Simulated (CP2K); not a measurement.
Consider pyrrolidine at its PBE geometry (Å).

```xyz
14

C    -0.2239   -1.1599    0.1285
C     1.1225   -0.3856    0.0786
C     0.7046    1.1091    0.0381
N    -0.6861    1.1592   -0.4512
C    -1.3085   -0.0497    0.1192
H    -0.3320   -1.8127   -0.7482
H    -0.3032   -1.8007    1.0168
H     1.6928   -0.6521   -0.8216
H     1.7635   -0.6073    0.9422
H     0.7238    1.5354    1.0539
H     1.3555    1.7304   -0.5903
H    -0.6768    1.0716   -1.4710
H    -2.2101   -0.3207   -0.4447
H    -1.6221    0.1830    1.1497
```

Method: CP2K XAS_TDP, all-electron GAPW, PBEh(45%), aug-cc-pVDZ, TDA, GW2X-corrected core level, no relativity.

Q: Predict the bright core excitations at the N K edge.

Leading lines: N4 402.73 eV. The leading line of an atom is its first one with 35 % of the strongest within 2.5 eV of its lowest line over the strength cut. Core ionisation energies at this level: N4 405.06 eV.

The first six lines of each atom with a strength over 0.0015:

```tsv
atom	energy (eV)	states	strength, one atom	above the computed threshold
N4 (bonded to 2 C and H)	402.73	1	0.0127	
	404.16	1	0.0042	
	404.26	1	0.0029	
	404.57	1	0.0040	
	404.93	1	0.0067	
	405.07	2	0.0048	yes
```

Lines are vertical, at one geometry, with no vibrational structure. GW2X ionisation energies and lines can be off by 1 to 2 eV either way, and a good line position may hide errors that cancel. These values hold no scalar relativity, about 0.2 eV for N 1s. Rydberg lines, and the discretised continuum above threshold, depend on the basis and the box.

Run time: 26 s on 2 threads of Arm Neoverse V1, shared host (CP2K, core-level spectrum, PBEh(45%), all-electron, C4H9N, 14 atoms, basis aug-cc-pVDZ).

[Banner, clock and machine lines of the logs are left out without a mark of their own.]

[Logs are printed without paths, hosts, clocks, repeated set-up lines and the standing remarks that a program may print on its own settings, such as how far it seeks lower states.]

[Hosts, paths, dates, database ids (printed as entryN), source tags and the programs' standing remarks are cut or masked in the printed files.]
